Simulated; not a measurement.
# Decaying states in the gap of CsNaTa2N4

Aim: relax a made-up compound, CsNaTa2N4, and see how good a tunnel barrier it would be. It is built by putting Na for part of the Cs in the CsTaN2 structure of space group I-42d, with the volume rescaled by atomic radii. The parent structure comes from the Materials Project.

Method: PBE DFT, plane waves, PAW files, in the first sound run; inputs show where later runs differ.

Most raw output is cut from this account.

The structure was built from a prototype and need not be the compound's stable phase.

## (1) Starting point

It takes space group I-4 (No. 82, tetragonal). The conventional cell has a = 5.917 Å, b = 5.917 Å, c = 8.425 Å, α = 90.00°, β = 90.00°, γ = 90.00°. Nearest to Na lie 4 N at 3.22 Å. Nearest to Cs lie 12 N at 3.22 to 3.73 Å and 4 Na at 3.63 Å and 4 Ta at 3.63 Å. Ta has 4 N at 1.84 Å nearest. N has 2 Ta at 1.84 Å and 3 Cs at 3.22 to 3.73 Å and 3 Na at 3.22 to 3.73 Å nearest. It derives from CsTaN2. Na for part of the Cs in the CsTaN2 structure of space group I-42d. Farther neighbours and most contacts between anions are not listed.

Structure file:

```xyz
8
Lattice="-2.9584 2.9584 4.2125 2.9584 -2.9584 4.2125 2.9584 2.9584 -4.2125" Properties=species:S:1:pos:R:3 pbc="T T T"
Na    0.0000    0.0000    4.2125
Cs    2.9584    0.0000    2.1062
Ta    0.0000    0.0000    0.0000
Ta    0.0000    2.9584    2.1062
N     1.4792    3.2627    3.1594
N     0.3043    1.4792    1.0531
N    -1.4792    2.6541    3.1594
N    -0.3043    4.4376    1.0531
```

## (2) Cell and atoms at rest

The substituted atoms don't fit the parent's cell, so cell and atoms relax together. A small smearing keeps the run stable in case the gap closes on the way.

Contents of input.yaml:

```yaml
crystal:
  lattice:
    - [-2.9583977904, 2.9583977904, 4.2124686667]
    - [2.9583977904, -2.9583977904, 4.2124686667]
    - [2.9583977904, 2.9583977904, -4.2124686667]
  atoms:
    - { symbol: Na, position: [0.5, 0.5, 0.0] }
    - { symbol: Cs, position: [0.25, 0.75, 0.5] }
    - { symbol: Ta, position: [0.0, 0.0, 0.0] }
    - { symbol: Ta, position: [0.75, 0.25, 0.5] }
    - { symbol: "N", position: [0.92642865, 0.625, 0.80142865] }
    - { symbol: "N", position: [0.375, 0.17642865, 0.30142865] }
    - { symbol: "N", position: [0.82357135, 0.125, 0.19857135] }
    - { symbol: "N", position: [0.875, 0.07357135, 0.69857135] }
kpoints:
  mp_grid: { grid: [6, 6, 6] }
scf:
  occupations: { method: gaussian, width: 0.03 }
hamiltonian:
  xc: pbe
output:
  forces: true
  stress: true
relax:
  f_tol: 0.02
  max_steps: 60
  cell: {}
```

Command:

```sh
$ dft run input.yaml --threads 2 --pin off --max-ram 4096MiB --backend cpu --events-out ev --progress --plain --runs-dir out
```

It took 78 s on 2 threads of Intel Xeon Platinum 8259CL at 2.50GHz (Skylake/Cascade Lake), shared host; peak memory 0.61 GiB; 2.5 min of CPU time.

Step by step:

```
step  energy less that of the first step (eV)  largest force component (eV/Å)  pressure (GPa)  volume (Å³)
   1                                   0.0000                          1.3615           20.27       147.47
   2                                  -1.2999                          0.3185            0.05       167.16
   3                                  -1.3988                          0.2009           -0.97       165.09
   4                                  -1.4836                          0.3378           -2.40       156.89
   5                                  -1.5174                          0.0862            0.86       155.10
   6                                  -1.5198                          0.0040            0.01       155.89
  7*                                  -1.5391                          0.0040            0.19       155.89
   8                                  -1.5388                          0.0008            0.01       156.37
  9*                                  -1.5397                          0.0010            0.01       156.37
```

Relaxation steps marked * repeat the geometry before them on a plane-wave basis chosen anew for their cell, so energy and pressure can jump there.

The run keeps the 4 symmetry operations that it works with, so distortions that break them were not tested.

```
conventional cell, symmetrised  before  after  change
                         a (Å)   5.917  5.951  +0.6 %
                         b (Å)   5.917  5.951  +0.6 %
                         c (Å)   8.425  8.831  +4.8 %
              volume (Å³/atom)   18.43  19.55  +6.0 %
```

The atoms that moved most (Å, as changes of fractional coordinates times the final cell):

```csv
atom,dx,dy,dz,length
N7,0.028,-0.285,0.034,0.289
N8,-0.285,-0.028,-0.034,0.289
N6,0.285,0.028,-0.034,0.289
N5,-0.028,0.285,0.034,0.289
```

The relaxed structure:

```cif
data_structure
_symmetry_space_group_name_H-M 'P 1'
_symmetry_Int_Tables_number 1
_cell_length_a 6.0995
_cell_length_b 6.0995
_cell_length_c 6.0995
_cell_angle_alpha 121.605
_cell_angle_beta 121.605
_cell_angle_gamma 87.242
_cell_volume 156.37
loop_
_atom_site_label
_atom_site_type_symbol
_atom_site_fract_x
_atom_site_fract_y
_atom_site_fract_z
_atom_site_occupancy
Na1 Na 0.50000 0.50000 0.00000 1
Cs2 Cs 0.25000 0.75000 0.50000 1
Ta3 Ta 0.00000 0.00000 0.00000 1
Ta4 Ta 0.75000 0.25000 0.50000 1
N5 N 0.97826 0.62419 0.84471 1
N6 N 0.37581 0.22052 0.35407 1
N7 N 0.77948 0.13355 0.15529 1
N8 N 0.86645 0.02174 0.64593 1
```

This step gave:

* free energy: -28564.2826 eV
* Fermi energy: 8.022 eV
* pressure: 0.008382 GPa

The largest force component on a free atom ends at 0.0010 eV/Å.

## (3) Band edges

The energy window and the wavevectors of the next steps follow from the band edges, so these are searched first, off the mesh as well.

Contents of input.yaml:

```yaml
crystal:
  lattice:
    - [-2.9754926959, 2.9754926959, 4.4155772006]
    - [2.9754926959, -2.9754926959, 4.4155772006]
    - [2.9754926959, 2.9754926959, -4.4155772006]
  atoms:
    - { symbol: Na, position: [0.5, 0.5, 0.0] }
    - { symbol: Cs, position: [0.25, 0.75, 0.5] }
    - { symbol: Ta, position: [0.0, 0.0, 0.0] }
    - { symbol: Ta, position: [0.75, 0.25, 0.5] }
    - { symbol: "N", position: [0.978262362, 0.6241916781, 0.8447129751] }
    - { symbol: "N", position: [0.3758083219, 0.220521297, 0.3540706839] }
    - { symbol: "N", position: [0.779478703, 0.1335493869, 0.1552870249] }
    - { symbol: "N", position: [0.8664506131, 0.021737638, 0.6459293161] }
kpoints:
  mp_grid: { grid: [6, 6, 6] }
  band_path: { path: [VBM, CBM], npoints: 30 }
scf:
  occupations: { method: fixed }
hamiltonian:
  xc: pbe
output:
  eigenvalues: true
  write_potential: true
  write_density: true
  volumetric_format: npy
```

Run time: 20 s. Hardware: 2 threads; peak memory 0.57 GiB; 38 s of CPU time.

This step gave:

| Quantity | Value |
| --- | --- |
| free energy | -28564.2827 eV |
| Fermi energy | 7.024 eV |
| gap on the k-mesh | 1.994 eV |
| gap on path | 1.994 eV, by band count; negative where bands overlap |
| direct gap on path | 1.994 eV |
| edge places on path | 0, 0 1/A along the path |

Levels at VBM (eV): -7.74, -7.67, -7.67, -3.78, -3.52, -3.45, -3.45, -3.31, -3.30, -1.91, -1.48, -1.48, -0.72, 0.00, 0.00, 1.99, 2.74, 2.84, 3.14, 3.14, 3.15, 5.07, 5.79.

The searched edges give 1.99 eV, as on the mesh.

## (4) Complex bands, plane (110)

This step: PBE DFT, plane waves, PAW files; complex bands by layer matching along the plane's normal.

The same crystal is laid in a cell whose first two vectors span the (110) plane (indices of the standard conventional cell, whose axes can be ordered otherwise than in the bulk input). At fixed energy and wavevector in the plane the solver finds all kz, real and complex. A few wavevectors are listed, (0, 0) and (0.5, 0) in units of the plane's reciprocal vectors; the slowest state needn't be among them.

Contents of input.yaml:

```yaml
crystal:
  lattice:
    - [6.099543883, 0.0, 0.0]
    - [0.293498741, 6.092478483, 0.0]
    - [2.903022571, -3.046239242, 4.207982125]
  atoms:
    - { symbol: Na, position: [0.5, 0.5, 0.0] }
    - { symbol: Cs, position: [0.75, 0.75, 0.5] }
    - { symbol: Ta, position: [0.0, 0.0, 0.0] }
    - { symbol: Ta, position: [0.25, 0.25, 0.5] }
    - { symbol: "N", position: [0.1335493869, 0.6241916781, 0.8447129751] }
    - { symbol: "N", position: [0.021737638, 0.220521297, 0.3540706839] }
    - { symbol: "N", position: [0.6241916781, 0.1335493869, 0.1552870249] }
    - { symbol: "N", position: [0.220521297, 0.021737638, 0.6459293161] }
kpoints:
  mp_grid: { grid: [6, 6, 6] }
scf:
  occupations: { method: fixed }
hamiltonian:
  xc: pbe
output:
  eigenvalues: true
  transmission:
    leads: [[0, 0]]
    kpoints: [[0.0, 0.0], [0.5, 0.0]]
    e_range: [-1.0, 2.99]
    de: 0.07
```

Elapsed: 2.5 min, on 2 threads; peak memory 1.2 GiB; 3.8 min of CPU time.

Numbers from this step:

| Property | Result |
| --- | --- |
| level to which the leads are filled | 0.9972 eV from the Fermi level |
| decay constant at the filling level, zone centre | 0.2531 Å⁻¹ |
| decay constant at the filling level, slowest listed point | 0.2531 Å⁻¹ |

K parallel (0, 0); values up to 1.5 1/Å, a degenerate pair printed once or twice; energies at which all values exceed this have no row. Im kz of the slowest decaying states against energy, zero at the highest filled level on the SCF mesh:

```csv
energy (eV),decay 1 (Å⁻¹),decay 2 (Å⁻¹),decay 3 (Å⁻¹),decay 4 (Å⁻¹)
-1.0000,0.280,0.358,0.501,0.580
-0.7200,0.215,0.264,0.471,0.592
-0.5100,0.292,0.493,0.601,0.744
-0.2300,0.372,0.555,0.609,0.734
-0.0200,0.404,0.585,0.609,0.723
0.2600,0.171,0.215,0.431,0.595
0.4700,0.214,0.268,0.447,0.571
0.7500,0.244,0.308,0.483,0.483
1.0300,0.253,0.328,0.402,0.503
1.2400,0.247,0.333,0.372,0.497
1.5200,0.216,0.326,0.346,0.474
1.7300,0.169,0.311,0.332,0.449
2.0100,0.285,0.307,0.402,0.537
2.2200,0.258,0.279,0.352,0.502
2.5000,0.201,0.221,0.240,0.444
2.7800,0.0796,0.110,0.356,0.464
```

K parallel (0, 0). The Re kz of states that move upwards by energy, zero at the highest filled level on the SCF mesh:

```csv
energy (eV),channel 1 (Å⁻¹),channel 2 (Å⁻¹),channel 3 (Å⁻¹)
-1.00,-0.314,-,-
-0.79,-0.177,-,-
-0.65,-,-,-
-0.44,-0.432,-0.323,-
-0.23,-0.256,-0.198,-
-0.02,-0.0654,-0.0514,-
0.12,-,-,-
0.33,-,-,-
0.54,-,-,-
0.68,-,-,-
0.89,-,-,-
1.10,-,-,-
1.31,-,-,-
1.45,-,-,-
1.66,-,-,-
1.87,-,-,-
2.01,0.0435,-,-
2.22,0.172,-,-
2.43,0.256,-,-
2.64,0.411,-,-
2.78,0.259,0.577,-
2.99,-0.719,0.192,0.351
```

K parallel (0.5, 0); values up to 1.5 1/Å, a degenerate pair printed once or twice; energies at which all values exceed this have no row. Table of Im kz of the slowest decaying states by energy, zero at the highest filled level on the SCF mesh:

| energy (eV) | decay 1 (Å⁻¹) | decay 2 (Å⁻¹) | decay 3 (Å⁻¹) | decay 4 (Å⁻¹) |
| --- | --- | --- | --- | --- |
| -1.0000 | 0.146 | 0.158 | 0.412 | 0.668 |
| -0.7200 | 0.178 | 0.304 | 0.350 | 0.413 |
| -0.5100 | 0.0459 | 0.387 | 0.391 | 0.507 |
| -0.2300 | 0.154 | 0.194 | 0.419 | 0.458 |
| -0.0200 | 0.259 | 0.340 | 0.416 | 0.496 |
| 0.2600 | 0.331 | 0.424 | 0.535 | 0.543 |
| 0.4700 | 0.367 | 0.440 | 0.531 | 0.535 |
| 0.7500 | 0.402 | 0.447 | 0.518 | 0.525 |
| 1.0300 | 0.440 | 0.441 | 0.478 | 0.507 |
| 1.2400 | 0.429 | 0.441 | 0.502 | 0.519 |
| 1.5200 | 0.406 | 0.417 | 0.485 | 0.518 |
| 1.7300 | 0.383 | 0.394 | 0.470 | 0.512 |
| 2.0100 | 0.341 | 0.353 | 0.444 | 0.500 |
| 2.2200 | 0.299 | 0.310 | 0.419 | 0.489 |
| 2.5000 | 0.213 | 0.224 | 0.375 | 0.469 |
| 2.7800 | 0.0608 | 0.0805 | 0.303 | 0.444 |

At the listed wavevectors the last open channel is at -0.02 eV and the next at +2.01 eV on the grid. At +1.03 eV, the grid energy nearest the filling level (the middle of the gap on the SCF mesh), the slowest state at the listed wavevectors decays with κ = 0.253 Å⁻¹, its amplitude falling by e over 4.0 Å. Through 1 nm of this crystal that state's transmission falls by exp(−2 × 0.253 Å⁻¹ × 10 Å) = 0.0063.

## (5) Decay over the two-dimensional zone

The listed points could miss the slowest state, so one energy near mid-gap is solved on a mesh of 8×8.

input.yaml, as its differences from that of step 4:

```diff
@@ -22,6 +22,2 @@
   eigenvalues: true
-  transmission:
-    leads: [[0, 0]]
-    kpoints: [[0.0, 0.0], [0.5, 0.0]]
-    e_range: [-1.0, 2.99]
-    de: 0.07
+  transmission: { leads: [[0, 0]], kmesh: [8, 8], e_range: [1.0, 1.01], de: 0.05 }
```

Elapsed: 2.1 min, on 2 threads; peak memory 1.2 GiB; 4.2 min of CPU time.

Numbers from this step:

* least decay constant on the mesh: 0.253 Å⁻¹

Slowest decay constant (1/Å; 0 where a channel is open) over k1 and k2. At 1.0000 eV from the Fermi level.

Values, 8 rows by 8 columns:
```
0.349 0.369 0.397 0.414 0.367 0.353 0.345 0.322
0.367 0.397 0.391 0.397 0.319 0.306 0.305 0.345
0.382 0.414 0.397 0.311 0.277 0.271 0.306 0.353
0.434 0.367 0.319 0.277 0.253 0.277 0.319 0.367
0.382 0.353 0.306 0.271 0.277 0.311 0.397 0.414
0.367 0.345 0.305 0.306 0.319 0.397 0.391 0.397
0.349 0.322 0.345 0.353 0.367 0.414 0.397 0.369
0.327 0.349 0.367 0.382 0.434 0.382 0.367 0.349
```
Columns: k1 (b1) from -0.5 to 0.375; rows upwards: k2 (b2) from -0.5 to 0.375.

The least value on the mesh is 0.253 Å⁻¹ at +1.00 eV. At that energy the listed points give about 0.253 Å⁻¹ by interpolation, so the mesh holds no clearly slower state.

## (6) Decaying states in the gap, plane (001)

The same for the (001) plane, at (0, 0) and (0.5, 0), to see how the decay depends on direction.

Contents of input.yaml:

```yaml
crystal:
  lattice:
    - [5.950985392, 0.0, 0.0]
    - [0.0, 5.950985392, 0.0]
    - [2.975492696, 2.975492696, 4.415577201]
  atoms:
    - { symbol: Na, position: [0.5, 0.5, 0.0] }
    - { symbol: Cs, position: [0.25, 0.75, 0.5] }
    - { symbol: Ta, position: [0.0, 0.0, 0.0] }
    - { symbol: Ta, position: [0.75, 0.25, 0.5] }
    - { symbol: "N", position: [0.8664506131, 0.220521297, 0.757741065] }
    - { symbol: "N", position: [0.978262362, 0.1335493869, 0.242258935] }
    - { symbol: "N", position: [0.3758083219, 0.021737638, 0.757741065] }
    - { symbol: "N", position: [0.779478703, 0.6241916781, 0.242258935] }
kpoints:
  mp_grid: { grid: [6, 6, 6] }
scf:
  occupations: { method: fixed }
hamiltonian:
  xc: pbe
output:
  eigenvalues: true
  transmission:
    leads: [[0, 0]]
    kpoints: [[0.0, 0.0], [0.5, 0.0]]
    e_range: [-1.0, 2.99]
    de: 0.07
```

Elapsed: 2.2 min, on 2 threads; peak memory 1.1 GiB.

Numbers from this step:

- decay constant at the filling level, zone centre: 0.3278 Å⁻¹
- decay constant at the filling level, slowest listed point: 0.3278 Å⁻¹

K parallel (0, 0); values up to 1.5 1/Å, a degenerate pair printed once or twice; energies at which all values exceed this have no row. The Im kz of the slowest decaying states by energy, zero at the highest filled level on the SCF mesh:

```
energy (eV)  decay 1 (Å⁻¹)  decay 2 (Å⁻¹)  decay 3 (Å⁻¹)  decay 4 (Å⁻¹)
      -1.00          0.161          0.614          0.651          0.711
      -0.79         0.0994          0.591          0.591          0.611
      -0.58         0.0253          0.301          0.301          0.605
      -0.37          0.178          0.596          0.646          0.710
      -0.23          0.219          0.587          0.643          0.726
      -0.02          0.259          0.571          0.638          0.738
       0.19          0.202          0.287          0.551          0.632
       0.40          0.267          0.306          0.526          0.625
       0.61          0.303          0.318          0.497          0.616
       0.82          0.325          0.326          0.461          0.607
       0.96          0.328          0.335          0.434          0.600
       1.17          0.326          0.343          0.388          0.588
       1.38          0.319          0.334          0.345          0.569
       1.59          0.270          0.304          0.342          0.536
       1.80          0.188          0.280          0.334          0.499
       2.01          0.240          0.322          0.457          0.524
       2.22          0.172          0.303          0.407          0.501
       2.36         0.0868          0.287          0.366          0.483
       2.57          0.256          0.288          0.453          0.801
       2.78         0.0370          0.160          0.212          0.241
       2.99         0.0667          0.143          0.324          0.391
```

K parallel (0, 0). Re kz of states that move upwards against energy, zero at the highest filled level on the SCF mesh:

| energy (eV) | channel 1 (Å⁻¹) | channel 2 (Å⁻¹) | channel 3 (Å⁻¹) |
| --- | --- | --- | --- |
| -1.00 | -0.532 | - | - |
| -0.86 | -0.473 | - | - |
| -0.72 | -0.403 | - | - |
| -0.58 | - | - | - |
| -0.44 | -0.553 | -0.553 | - |
| -0.30 | -0.357 | -0.357 | - |
| -0.16 | -0.228 | -0.228 | - |
| -0.02 | -0.0716 | -0.0716 | - |
| 0.12 | - | - | - |
| 0.26 | - | - | - |
| 0.40 | - | - | - |
| 0.54 | - | - | - |
| 0.68 | - | - | - |
| 0.82 | - | - | - |
| 0.96 | - | - | - |
| 1.03 | - | - | - |
| 1.17 | - | - | - |
| 1.31 | - | - | - |
| 1.45 | - | - | - |
| 1.59 | - | - | - |
| 1.73 | - | - | - |
| 1.87 | - | - | - |
| 2.01 | 0.0540 | - | - |
| 2.15 | 0.174 | - | - |
| 2.29 | 0.258 | - | - |
| 2.43 | 0.431 | - | - |
| 2.57 | -0.120 | 0.314 | 0.607 |
| 2.71 | -0.0365 | 0.368 | - |
| 2.85 | 0.0311 | 0.420 | - |
| 2.99 | 0.207 | 0.476 | - |

K parallel (0.5, 0); values up to 1.5 1/Å, a degenerate pair printed once or twice; energies at which all values exceed this have no row. Im kz of the slowest decaying states against energy, zero at the highest filled level on the SCF mesh:

```
energy (eV)  decay 1 (Å⁻¹)  decay 2 (Å⁻¹)  decay 3 (Å⁻¹)  decay 4 (Å⁻¹)
    -1.0000          0.349          0.464          0.613          0.673
    -0.7200          0.110          0.205          0.629          0.692
    -0.5100         0.0943          0.228          0.641          0.725
    -0.2300          0.207          0.655          0.671          0.834
    -0.0200          0.281          0.651          0.665          0.875
     0.2600          0.330          0.627          0.676          0.850
     0.4700          0.352          0.609          0.682          0.830
     0.7500          0.368          0.585          0.689          0.803
     1.0300          0.372          0.561          0.691          0.775
     1.2400          0.369          0.542          0.689          0.754
     1.5200          0.356          0.517          0.679          0.729
     1.7300          0.339          0.496          0.663          0.714
     2.0100          0.306          0.464          0.632          0.697
     2.2200          0.269          0.436          0.603          0.685
     2.5000          0.175          0.385          0.556          0.667
     2.7800         0.0359          0.291          0.497          0.646
```

At the listed wavevectors the last open channel is at -0.02 eV and the next at +2.01 eV on the grid. At +1.03 eV, the grid energy nearest the filling level (the middle of the gap on the SCF mesh), the slowest state at the listed wavevectors decays with κ = 0.328 Å⁻¹, its amplitude falling by e over 3.1 Å; the first such run, plane (110), gave 0.253 Å⁻¹.

## (7) Band edges at another level

This step: LDA DFT, plane waves, PAW files.

The edges again with LDA, at the same atoms.

Contents of input.yaml:

```yaml
crystal:
  lattice:
    - [-2.9754926959, 2.9754926959, 4.4155772006]
    - [2.9754926959, -2.9754926959, 4.4155772006]
    - [2.9754926959, 2.9754926959, -4.4155772006]
  atoms:
    - { symbol: Na, position: [0.5, 0.5, 0.0] }
    - { symbol: Cs, position: [0.25, 0.75, 0.5] }
    - { symbol: Ta, position: [0.0, 0.0, 0.0] }
    - { symbol: Ta, position: [0.75, 0.25, 0.5] }
    - { symbol: "N", position: [0.978262362, 0.6241916781, 0.8447129751] }
    - { symbol: "N", position: [0.3758083219, 0.220521297, 0.3540706839] }
    - { symbol: "N", position: [0.779478703, 0.1335493869, 0.1552870249] }
    - { symbol: "N", position: [0.8664506131, 0.021737638, 0.6459293161] }
kpoints:
  mp_grid: { grid: [6, 6, 6] }
  band_path: { path: [VBM, CBM], npoints: 30 }
scf:
  occupations: { method: fixed }
hamiltonian:
  xc: lda
output:
  eigenvalues: true
```

Run time: 30 s. Hardware: 2 threads; peak memory 0.56 GiB.

Numbers from this step:

| Quantity | Value |
| --- | --- |
| free energy | -27839.0518 eV |
| Fermi energy | 6.662 eV |
| gap on the k-mesh | 1.857 eV |
| gap on path | 1.857 eV, by band count; negative where bands overlap |
| direct gap on path | 1.857 eV |

Levels at VBM (eV): -7.65, -7.57, -7.57, -3.83, -3.55, -3.47, -3.47, -3.36, -3.34, -1.94, -1.50, -1.50, -0.74, 0.00, 0.00, 1.86, 2.64, 2.73, 3.03, 3.03, 3.05, 4.93, 5.67.

The searched edges give 1.86 eV, as on the mesh.

Between step 3 and this run (LDA) the value for the gap on path moves from 1.99 eV to 1.86 eV.

[end of part 1 of 2]

[Logs are printed without paths, hosts, clocks, repeated set-up lines and the standing remarks that a program may print on its own settings, such as how far it seeks lower states.]

[Hosts, paths, dates, database ids (printed as entryN), source tags and the programs' standing remarks are cut or masked in the printed files.]
